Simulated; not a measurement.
# Grüneisen parameters and expansion of CsPt (hypothetical, P-6m2), part 2 of 4

Wanted: mode Grüneisen parameters of CsPt (hypothetical) and a free-energy fit over volumes. The crystal structure is hypothetical: it was made by swapping elements on a known structure type.

DFT PBE, scalar-relativistic, plane waves, PAW.

So far. Step 2 (A first coarse run): The start is under -4.1 GPa at this level and looks like a metal on this mesh.

### Step 4. A second relaxation

The relaxation is run once more from where the first one ended, as the script does after a large change of volume or of the gap, with mesh and occupations reviewed.

Input file input.yaml:

```yaml
crystal:
  lattice:
    - [3.4389275621, 0.0, 0.0]
    - [-1.719463781, 2.9781986305, 0.0]
    - [0.0, 0.0, 5.5788226638]
  atoms:
    - { symbol: Cs, position: [0.0, 0.0, 0.5] }
    - { symbol: Pt, position: [0.6666666667, 0.3333333333, 0.0] }
kpoints:
  mp_grid: { grid: [15, 15, 8] }
hamiltonian:
  xc: pbe
scf:
  occupations: { method: gaussian, width: 0.1 }
output:
  forces: true
  stress: true
  eigenvalues: true
  write_density: true
  write_potential: true
  elf: true
  volumetric_format: npy
relax:
  adjacent_minimum: "off"
  f_tol: 0.005
  max_steps: 80
  cell: { stress_tol: 0.05 }
```

The run is started by

```
$ dft run input.yaml --threads 4 --pin off --max-ram 8192MiB --backend cpu --events-out ev --progress --plain --runs-dir out
```

Numbers of over 12 decimals in the logs are rounded to 6 here.

Log:

```text
[...]
Crystal: 2 atoms, lattice volume = 57.137 Å³
Basis set: ecut = 420 eV, 1099 PW (Γ), exchange–correlation on 48×48×80 points (8 copies of the dense FFT grid, shifted against one another)
Bands: 18, of which v1, the nominal top of the filled ones, is band 14 counted from 1 (13 counted from 0)
Symmetry: 12 space group operations
[...]
k-points: 135 of 1800 (time reversal used)
[...]
SCF iter   1: F=—  HF=-18192.416977 eV  |F-HF|=—  |Δ(HF+E_count)|=         —  Δρ=1.83e-3  dr2=1.78e-3  ethr=1.77e-3  ⟨swp⟩=5.9  Hψ=12567  notcnv=0
[...]
SCF iter   8: F=-18192.417925 eV  HF=-18192.417925 eV  |F-HF|=4.98e-9  |Δ(HF+E_count)|=   5.83e-8  Δρ=2.41e-6  dr2=1.01e-8  ethr=3.70e-10  ⟨swp⟩=9.1  Hψ=14437  notcnv=0
the search or the solves at the SCF's close seem to have found levels that the self-consistency loop had missed (the run counts 1). By its estimate they hold under 1e-12 electrons; where the run keeps them, the occupations were computed again with them
SCF 1 converged in 8 iterations: F = -18192.417925 eV  dr2 = 1.01e-8
[...]
relax step   1: F+E_penalty+E_count = -18192.41792491 eV  Δ(F+E_penalty+E_count) = +0.000e0 eV  max|allowed force component| = 3.643e-17 eV/Å  Δτ_max = 0.0000 Å  P = -0.031 GPa  Ω = 57.137 Å³  (8 SCF iters, dr2 threshold 1.00e-7 eV, accepted)
[...]
SCF iter   1: F=—  HF=-18192.417926 eV  |F-HF|=—  |Δ(HF+E_count)|=         —  Δρ=2.46e-6  dr2=8.07e-9  ethr=1.19e-6  ⟨swp⟩=2.7  Hψ=18224  notcnv=0
eigensolver tolerance schedule: the retry pair's looser diagonalisation over-reported the residual by 39740.72 of it (diagonalisation noise at an unbounded share of the residual, at the tolerance the schedule requests for it); recorded, not acted on — ethr = c·dr2/N_el stays at c = 1.0e-1
[...]
SCF iter   2: F=—  HF=-18192.417925 eV  |F-HF|=—  |Δ(HF+E_count)|=   1.20e-6  Δρ=1.75e-6  dr2=5.79e-9  ethr=2.99e-11  ⟨swp⟩=3.1  Hψ=5396  notcnv=0
[...]
SCF iter   6: F=-18192.417925 eV  HF=-18192.417925 eV  |F-HF|=7.28e-12  |Δ(HF+E_count)|=  1.46e-11  Δρ=6.35e-8  dr2=4.57e-12  ethr=1.00e-12  ⟨swp⟩=4.0  Hψ=11023  notcnv=0
SCF 2 converged in 6 iterations: F = -18192.417925 eV  dr2 = 4.57e-12
relax step   2: F+E_penalty+E_count = -18192.41792491 eV  Δ(F+E_penalty+E_count) = -5.068e-9 eV  max|allowed force component| = 3.412e-17 eV/Å  Δτ_max = 0.0000 Å  P = -0.031 GPa  Ω = 57.137 Å³  stress off target by 4.77e-2 GPa  SCF on the basis re-selected at this cell (its energy is not comparable with the rows above)  (6 SCF iters)
basis re-selected at this cell: Δ(F+E_penalty+E_count) = -5.068e-9 eV, ΔP = +0.000 GPa vs the last step (what re-selecting the basis moved, of the pressure what is left beyond the Pulay correction that the steps carried, after the strain that the cell walked since its last selection, with what the two solves' SCF thresholds leave and, on support functions, any second-order correction that the steps lacked; it is no m [...]
SCF converged after 6 iterations
Free energy (F): -18192.417925 eV
[...]
Internal energy: -18192.411743 eV  (E = F + TS)
E sigma→0 (E₀):  -18192.414834 eV
Entropy (-TS):   -0.006182 eV (-3.091 meV/atom)
Fermi energy:    11.284833 eV
[...]
--- Stress (GPa, compression-positive) ---
       -0.047710       0.000000       0.000000
       -0.000000      -0.047710       0.000000
        0.000000       0.000000       0.001844
  P = ⅓ Tr σ = -0.0312 GPa (-0.312 kbar)
--- Band table (eV; the first three rows and the last of 135) ---
  k-point 0: bands = [... 10 lower, 9.9259, 9.9259, 10.4751, 10.4751, 13.8741, 16.0608, 16.3419, 16.3419]
  k-point 1: bands = [... 10 lower, 9.9194, 9.9194, 10.4782, 10.4782, 13.8083, 15.6742, 16.3779, 16.3779]
  k-point 2: bands = [... 10 lower, 9.9047, 9.9047, 10.4844, 10.4844, 13.5380, 14.8716, 16.4715, 16.4715]
  k-point 134: bands = [... 10 lower, 9.7450, 9.8700, 10.0926, 12.3636, 13.5221, 16.3327, 16.9197, 17.1040]
--- Relaxed structure (1 steps of the walk, 1 accepted, 1 SCFs on fresh bases) ---
[...]
cell:  # Å, volume = 57.1372 Å³
    - [3.438928, -2.8867452160417778e-11, 0.0]
    - [-1.719464, 2.978199, 0.0]
    - [0.0, 0.0, 5.5788226638]
  atoms:
    - { symbol: Cs, position: [-2.7755575615628914e-17, 0, 0.500000] }
    - { symbol: Pt, position: [0.666667, 0.333333, 0.0] }
```

The job ended after 6.5 s (4 threads of Arm Neoverse V2, shared host; peak memory 0.49 GiB; 25 s of CPU time).

Little changed from the start: no atom moved by 0.005 Å and no cell edge by 0.1 %.

Numbers from this step:

```yaml
pressure: -0.03119 GPa
```

ELF in the ac plane at fractional y = 0.333, with atoms of Pt within 0.2 Å of it. It is the smooth field of the valence electrons, not physical close to the nuclei.

Ten even steps from '_' (0.03) to '@' (0.88), each cell a mean:
```
::::::::::--==**########**--
::::::::::--==**********++--
::::....::--==++++++++++==--
::........::--==========----
..________..::------------::
____....____..::------::....
..------::..__..........__..
++**####++--..__________..::
##@@@@@@%%**--__________::++
@@@@@@@@@@%%++..________--**
@@@@@@@@@@%%++..______..--##
@@@@@@@@@@%%++..________--**
%%@@@@@@%%**--..________::++
++##%%##**==::__________..--
::--====--....__......____..
__......____..::::----::....
..________..::----------::..
....__....::----========----
::......::----==++++++++==--
::::::::::--==**********++--
::::::::::--==**########++--
::::::::::--++##########**==
```
Columns run along a (3.4 Å), rows up along c (5.6 Å). Atoms in or near the plane, at fractional coordinates: Pt at (0.67, 0.00).

Valence density in the ac plane at fractional y = 0.333, with atoms of Pt within 0.2 Å of it. It is the smooth field of the valence electrons, not physical close to the nuclei.

Values in e/Å³, 22 rows by 14 columns, each cell a mean:
```
 0  0  0  0  0  1  2  5  9 10 10  7  3  1
 0  0  0  0  0  0  1  3  6  7  6  4  2  1
 0  0  0  0  0  0  1  1  3  3  3  2  1  0
 0  0  0  0  0  0  0  1  1  1  1  1  0  0
 0  0  0  0  0  0  0  0  0  0  0  0  0  0
 0  0  0  0  0  0  0  0  0  0  0  0  0  0
 0  0  0  0  0  0  0  0  0  0  0  0  0  0
 0  0  0  0  0  0  0  0  0  0  0  0  0  0
 0  0  1  0  0  0  0  0  0  0  0  0  0  0
 0  1  1  1  1  0  0  0  0  0  0  0  0  0
 1  1  1  1  1  0  0  0  0  0  0  0  0  0
 0  1  1  1  1  0  0  0  0  0  0  0  0  0
 0  0  1  1  0  0  0  0  0  0  0  0  0  0
 0  0  0  0  0  0  0  0  0  0  0  0  0  0
 0  0  0  0  0  0  0  0  0  0  0  0  0  0
 0  0  0  0  0  0  0  0  0  0  0  0  0  0
 0  0  0  0  0  0  0  0  0  0  0  0  0  0
 0  0  0  0  0  0  0  0  1  1  1  1  0  0
 0  0  0  0  0  0  1  1  2  2  2  1  1  0
 0  0  0  0  0  0  1  3  5  6  6  4  2  1
 0  0  0  0  0  1  2  5  8 10  9  6  3  1
 0  0  0  0  0  1  2  6 10 12 11  8  4  1
```
Columns run along a (3.4 Å), rows up along c (5.6 Å). Atoms in or near the plane, at fractional coordinates: Pt at (0.67, 0.00).

Electrostatic potential energy in the ac plane at fractional y = 0.333, with atoms of Pt within 0.2 Å of it. With pseudopotentials it is smooth inside the atoms' cores, unlike the true potential.

Ten even steps from '_' (-61 eV) to '@' (15 eV), each cell a mean:
```
@@@@@@@@@@%%++..________--##
@@@@@@@@@@@@##--..__..--++%%
@@@@@@@@@@@@%%**++====**##@@
@@@@@@@@@@@@@@%%%%##%%%%@@@@
@@@@@@@@@@@@@@@@@@@@@@@@@@@@
@@@@@@@@@@@@@@@@@@@@@@@@@@@@
@@@@@@@@@@@@@@@@@@@@@@@@@@@@
@@%%%%%%%%@@@@@@@@@@@@@@@@@@
%%%%##%%%%%%@@@@@@@@@@@@@@@@
%%########%%%%@@@@@@@@@@@@%%
####**####%%%%@@@@@@@@@@@@%%
%%########%%%%@@@@@@@@@@@@%%
%%%%####%%%%@@@@@@@@@@@@@@%%
%%%%%%%%%%@@@@@@@@@@@@@@@@@@
@@@@@@@@@@@@@@@@@@@@@@@@@@@@
@@@@@@@@@@@@@@@@@@@@@@@@@@@@
@@@@@@@@@@@@@@@@@@@@@@@@@@@@
@@@@@@@@@@@@@@@@%%%%%%@@@@@@
@@@@@@@@@@@@%%##++++++**%%@@
@@@@@@@@@@@@##==::....--**%%
@@@@@@@@@@%%**::______..==##
@@@@@@@@@@%%++..________--**
```
Columns run along a (3.4 Å; values clipped at the 3rd and 97th percentile), rows up along c (5.6 Å). Atoms in or near the plane, at fractional coordinates: Pt at (0.67, 0.00).

### Step 5. Relaxing to small residual forces and stress

The relaxation is repeated with tighter thresholds on force and stress, since phonons are sensitive to what is left; a change of mesh or smearing in the input moves the cell too.

input.yaml, the sections that differ from step 4:

```yaml
scf:
  occupations: { method: methfessel_paxton, width: 0.15 }
output:
  forces: true
  stress: true
  eigenvalues: true
relax:
  adjacent_minimum: "off"
  f_tol: 0.001
  max_steps: 60
  cell: { stress_tol: 0.01 }
# crystal, kpoints, hamiltonian: as in step 4
```

Log:

```text
[...]
Crystal: 2 atoms, lattice volume = 57.137 Å³
Basis set: ecut = 420 eV, 1099 PW (Γ), exchange–correlation on 48×48×80 points (8 copies of the dense FFT grid, shifted against one another)
Bands: 18, of which v1, the nominal top of the filled ones, is band 14 counted from 1 (13 counted from 0)
Symmetry: 12 space group operations
[...]
k-point 134: bands = [... 10 lower, 9.7666, 9.8914, 10.1151, 12.3951, 13.5464, 16.3664, 16.9512, 17.1372]
--- Relaxed structure (3 steps of the walk, 3 accepted, 1 SCFs on fresh bases) ---
[...]
cell:  # Å, volume = 57.0496 Å³
    - [3.436060, -2.8843382751885807e-11, 0.0]
    - [-1.718030, 2.975715, 0.0]
    - [0.0, 0.0, 5.579568]
  atoms:
    - { symbol: Cs, position: [-2.775557561562891e-17, 0, 0.500000] }
    - { symbol: Pt, position: [0.666667, 0.333333, 0.0] }
[key lines of the parts left out:]
SCF converged after 6 iterations
Free energy (F): -18192.415570 eV
Fermi energy:    11.307616 eV
P = ⅓ Tr σ = -0.0000 GPa (-0.000 kbar)
```

Wall time 11 s (4 threads); peak memory 0.5 GiB; 43 s of CPU time.

Little changed from the start: no atom moved by 0.005 Å and no cell edge by 0.1 %.

Numbers from this step:

| Property | Result |
| --- | --- |
| pressure | -9.58e-6 GPa |
| volume per atom | 28.52 Å³ |

The residual pressure is -9.6e-6 GPa, small enough for phonons.

### Step 6. Lattice dynamics at this volume, V/V0 1

Phonons at this volume give one point of F(V, T); meshes stay fixed along the series.

Input file input.yaml:

```yaml
crystal:
  lattice:
    - [3.4360602264, 0.0, 0.0]
    - [-1.7180301132, 2.975715445, 0.0]
    - [0.0, 0.0, 5.5795682135]
  atoms:
    - { symbol: Cs, position: [0.0, 0.0, 0.5] }
    - { symbol: Pt, position: [0.6666666667, 0.3333333333, 0.0] }
kpoints:
  mp_grid: { grid: [15, 15, 8] }
hamiltonian:
  xc: pbe
scf:
  occupations: { method: methfessel_paxton, width: 0.15 }
output:
  eigenvalues: true
phonons:
  method: dfpt
  qmesh: [3, 3, 2]
  temperatures: { t_max: 1000, t_step: 50 }
  qpath:
    path:
      - [[0.0, 0.0, 0.0], [0.5, 0.0, 0.0], [0.33333333, 0.33333333, 0.0], [0.0, 0.0, 0.0], [0.0, 0.0, 0.5], [0.5, 0.0, 0.5], [0.33333333, 0.33333333, 0.5], [0.0, 0.0, 0.5]]
      - [[0.5, 0.0, 0.5], [0.5, 0.0, 0.0]]
      - [[0.33333333, 0.33333333, 0.5], [0.33333333, 0.33333333, 0.0]]
    npoints: 10
```

Log:

```text
[...]
Crystal: 2 atoms, lattice volume = 57.050 Å³
Basis set: ecut = 420 eV, 1099 PW (Γ), exchange–correlation on 48×48×80 points (8 copies of the dense FFT grid, shifted against one another)
Bands: 18, of which v1, the nominal top of the filled ones, is band 14 counted from 1 (13 counted from 0)
Symmetry: 12 space group operations
k-points: 135 of 1800 (time reversal used)
[...]
SCF iter   1: F=—  HF=-18192.414787 eV  |F-HF|=—  |Δ(HF+E_count)|=         —  Δρ=1.87e-3  dr2=1.88e-3  ethr=1.77e-3  ⟨swp⟩=5.5  Hψ=12332  notcnv=0
[...]
SCF iter  11: F=-18192.415570 eV  HF=-18192.415570 eV  |F-HF|=3.64e-12  |Δ(HF+E_count)|=    0.00e0  S|Δr|=    0.00e0  Δρ=4.20e-8  dr2=1.40e-12  ethr=1.00e-12  ⟨swp⟩=5.9  Hψ=10428  notcnv=0
SCF 1 converged in 11 iterations: F = -18192.415570 eV  dr2 = 1.40e-12
[...]
phonons: the bands overlap, so this run is a metal and interpolates without the dipole-dipole term. If the crystal is really an insulator or semiconductor, its LO-TO splitting is missing
NSCF: frozen V_eff on 135 k-points
WARN: eigensolver did not converge (k=25): 1 band(s) unlocked after 20 sweeps at ethr=1.12e-12 eV (storage-precision floor; scheduled 1.00e-12 eV) (lowest unlocked band 17, counted from 0; max residual 1.09e-1 eV among the unlocked bands, 1.09e-1 eV over every band; other slots of this pass that fall short are told together in one closing line; warning suppressed until the next SCF loop or pass starts)
WARN: eigensolver did not converge in 6 slots of this pass, the one above among them; of largest residual over every band (k=25): 1 band(s) unlocked (lowest unlocked band 17, counted from 0; max residual 1.09e-1 eV among the unlocked bands, 1.09e-1 eV over every band); of lowest unlocked band (k=25): band 17
[...]
DFPT response loops at q = (0, 0, 0) (fractional): preconditioner auto → Kerker (q_TF=auto, 2.408 Å⁻¹) (partly filled bands, converged f_vac=0.000); β = 1.00, the filter's whole step (`scf.mixing.beta` (0.50) is not read by the response loops under this deck's `scf.mixing.preconditioner`; to damp them name `kerker` or `kerker_dos`, under which they read `scf.mixing.beta`, and type it under 1.00, their step now; both keys bind the ground state too); Broyden in place of MSR1
[...]
SCF converged after 11 iterations
[...]
Free energy (F): -18192.415570 eV
[...]
Internal energy: -18192.413038 eV  (E = F + TS)
E sigma→0 (E₀):  -18192.414937 eV
Entropy (-TS):   -0.002532 eV (-1.266 meV/atom)
Fermi energy:    11.307616 eV
[...]
--- Band table (eV; the first three rows and the last of 135) ---
  k-point 0: bands = [... 10 lower, 9.9491, 9.9491, 10.5007, 10.5007, 13.8993, 16.0856, 16.3668, 16.3668]
  k-point 1: bands = [... 10 lower, 9.9426, 9.9426, 10.5038, 10.5038, 13.8343, 15.6968, 16.4027, 16.4027]
  k-point 2: bands = [... 10 lower, 9.9279, 9.9279, 10.5100, 10.5100, 13.5663, 14.8893, 16.4960, 16.4960]
  k-point 134: bands = [... 10 lower, 9.7666, 9.8914, 10.1151, 12.3951, 13.5464, 16.3664, 16.9512, 17.1372]
--- Phonons (Γ-DFPT): 4 representative perturbations + reference (Σ response iterations 12) ---
  ASR residual: 2.000e-4 → 0.000e0 eV/Å²; symmetrization residual: 6.250e-5 eV/Å²
  ASR residual per site (eV/Å²): 5.82e-5 2.00e-4
  Γ frequencies (cm⁻¹): 0.00 0.00 0.00 29.52 29.52 91.31
--- Phonons (arbitrary-q DFPT): 6 irreducible q on the 3×3×2 mesh ---
  q = [0.0000, 0.0000, 0.0000] (star 1, of the zone-centre solve; hermiticity 5.16e-5, symmetrization 6.56e-13): -0.00 -0.00 0.00 29.52 29.52 91.31
  q = [0.0000, 0.0000, -0.5000] (star 1, 4 solved perturbations in 910 linear systems a pass and spin channel, the states on 320 of 1800 k-point pairs; hermiticity 2.29e-11, symmetrization 1.14e-11): 18.72 18.72 24.38 24.38 75.82 81.34
  q = [0.0000, 0.3333, 0.0000] (star 6, 6 solved perturbations on 600 of 1800 k-point pairs; hermiticity 8.61e-6, symmetrization 1.85e-7): -66.77 -37.64 20.24 69.35 82.24 130.83
[...]
sum rule: each row above includes the acoustic sum rule's correction from the zone centre's row sums; it moved no ω² by more than (0.53 cm⁻¹)²
  mesh force constants: q→R imaginary residual 0.00e0; ASR residual 2.000e-4 → 0.000e0 eV/Å²; symmetrization residual 6.217e-15 eV/Å²
  interpolated dispersion: 93 rows × 6 modes
  density of states and harmonic sums: on the 21×21×12 q-mesh, interpolated from the force constants of a 3×3×2 supercell (no non-analytic term)
  largest difference from the sums on the solved wave vectors: F 1.39e-2 eV, S 1.46e-5 and C_V 4.48e-7 eV/K
  zero-point energy: 0.019593 eV/cell   skipped modes (ω ≤ 0): 635, of them read as no rigid motion or as one in doubt: 632 (1.939e0 modes/cell left out, lowest -84.09 cm⁻¹)   left out of the sums: 3.23e-1 of the cell's modes: C_V's classical limit lies that fraction below 3 k_B per atom; for a crystal, a wire or a layer, F and S can be off by more, and a phonons.interpolated_qmesh denser along its periods is the remedy for the sampling
```

Elapsed: 3.4 min, on 4 threads; peak memory 1.7 GiB; 13 min of CPU time.

This step gave:

```yaml
gamma_frequencies: 0, 0, 0, 29.52, 29.52, 91.31 cm⁻¹ (negative: imaginary)
lowest_frequency_on_the_path: -84.20 cm⁻¹
point_group: -6m2
highest_frequency: 150.2 cm⁻¹
```

No LO-TO term. The phonon branches at the labelled points (cm⁻¹):

```tsv
point	branch 1	branch 2	branch 3	branch 4	branch 5	branch 6
Γ	0	0	0	30	30	91
halfway	-53	-29	20	59	85	108
M	-79	-46	16	78	80	150
halfway	-77	-56	14	80	97	144
K	-72	-69	11	79	125	128
halfway	-59	-36	20	72	83	116
Γ	0	0	0	30	30	91
halfway	12	12	28	28	47	90
A	19	19	24	24	76	81
halfway	-57	-26	58	66	75	108
L	-84	-44	44	76	77	150
halfway	-83	-57	43	75	98	144
H	-79	-70	41	76	125	128
halfway	-63	-37	62	67	78	115
A	19	19	24	24	76	81
jump to L	-84	-44	44	76	77	150
halfway	-82	-45	33	78	79	150
M	-79	-46	16	78	80	150
jump to H	-79	-70	41	76	125	128
halfway	-75	-72	31	78	125	128
K	-72	-69	11	79	125	128
```

The phonon branches as a text plot (rows in cm⁻¹):

```
    145 |      *****                     *****           ****
    136 |     *     * ***               *     * ***
    126 |    *       *   *             *       *   *         ****
    116 |           * *   *                   * *
    106 |          *   *              *      *   *
     96 |               *                   *     * *
     87 |******   *      **********                *
     77 |      *********** *      ***************** *************
     67 |  * **           *          ****          **
     57 |                   *    *    ***          ** *
     48 | ***              *        *    ****    **  *
     38 |**                 **  *  ***       ****     ** **  **
     28 |*                   *******                   **  *   *
     18 |  *********   *****   * ***                   **   *
      9 |**         ***     ** **  **                 **        *
     -1 |*                    *      *
    -11 | *                 **                       *
    -21 | ***              **       *                 *
    -30 |  * *                       ***            *
    -40 |   * ***        ***            ****         *   **
    -50 |        **     *                   *     ***      **
    -60 |    *     *   *  *           *      *   *
    -70 |     **    ******             **     ***  *         ****
    -79 |       *****                    **********      ******
         Γ      M    K        Γ   A       L    H       A|L M|H  K
```

The phonon density of states has structure finer than the step of the table below, so its rows give means over 10 cm⁻¹, whole bins alone (the curve runs from -85 to 151 cm⁻¹). Peaks (cm⁻¹: height): -79.0: 0.0612, -45.0: 0.0470, 43.0: 0.0406, 79.0: 0.137, 137.0: 0.0425.

Tetrahedra on 21 21 12, mean over bins of 2 cm⁻¹. Table of phonon density of states by wavenumber; means over each step:

```tsv
wavenumber (cm⁻¹)	phonon density of states (1/cm⁻¹/cell)
-80	0.0402
-70	0.0291
-60	0.0266
-50	0.0335
-40	0.0296
-30	0.0172
-20	0.0111
-10	0.00533
0	0.00355
10	0.00483
20	0.0224
30	0.0244
40	0.0341
50	0.0270
60	0.0213
70	0.0343
80	0.101
90	0.0309
100	0.0155
110	0.0135
120	0.0119
130	0.0188
140	0.0322
```

The modes has structure finer than the step of the table below, so its rows give means over 10 cm⁻¹, whole bins alone (the curve runs from -94 to 164 cm⁻¹). Peaks (cm⁻¹: height): Cs 19.7: 0.0203, 42.4: 0.0299, 66.8: 0.0272, 86.3: 0.0355, 104.1: 0.0185, 112.3: 0.0182, 136.6: 0.0365; Pt -77.7: 0.0515, -45.3: 0.0368, 78.2: 0.0815.

Phonopy on the run's constants, 19x19x11 mesh, Gaussian sigma 2.0 cm⁻¹. The modes by wavenumber; means over each step; values in 1/cm⁻¹/cell:

```tsv
wavenumber (cm⁻¹)	Cs	Pt
-80	0.00237	0.0358
-70	0.00120	0.0293
-60	9.1e-4	0.0255
-50	8.4e-4	0.0321
-40	5.9e-4	0.0286
-30	4.3e-4	0.0176
-20	4.2e-4	0.0110
-10	3.7e-4	0.00481
0	3.9e-4	0.00229
10	0.00261	0.00381
20	0.0169	0.00504
30	0.0190	0.00450
40	0.0273	0.00594
50	0.0237	0.00471
60	0.0179	0.00288
70	0.0248	0.0134
80	0.0344	0.0613
90	0.0234	0.00899
100	0.0158	6.6e-4
110	0.0133	2.8e-4
120	0.0114	1.3e-4
130	0.0191	1.8e-4
140	0.0307	2.5e-4
150	0.0121	7.3e-5
```

No LO-TO term. The modes at Γ (shares of kinetic energy by element, %):

```tsv
mode	frequency (cm⁻¹)	symmetry	Cs %	Pt %
1	0.0	-	41	59
2	0.0	-	41	59
3	0.0	-	41	59
4	29.5	E'	59	41
5	29.5	E'	59	41
6	91.3	A2''	59	41
```

Displacements in mode 5 (29.5 cm⁻¹), the largest set to 1:
```
Cs1  1.00  0.00  0.00
Pt2 -0.68  0.00  0.00
```

Displacements in mode 6 (91.3 cm⁻¹), the largest set to 1:
```
Cs1  0.00  0.00  1.00
Pt2  0.00  0.00 -0.68
```

The lowest solved frequency is -79.0 cm⁻¹, so the cell is unstable here and gives no valid free energy.

[end of part 2 of 4]

[Logs are printed without paths, hosts, clocks, repeated set-up lines and the standing remarks that a program may print on its own settings, such as how far it seeks lower states.]

[Hosts, paths, dates, database ids (printed as entryN), source tags and the programs' standing remarks are cut or masked in the printed files.]

[A step with changed settings may run another functional than the one named; its input shows which.]


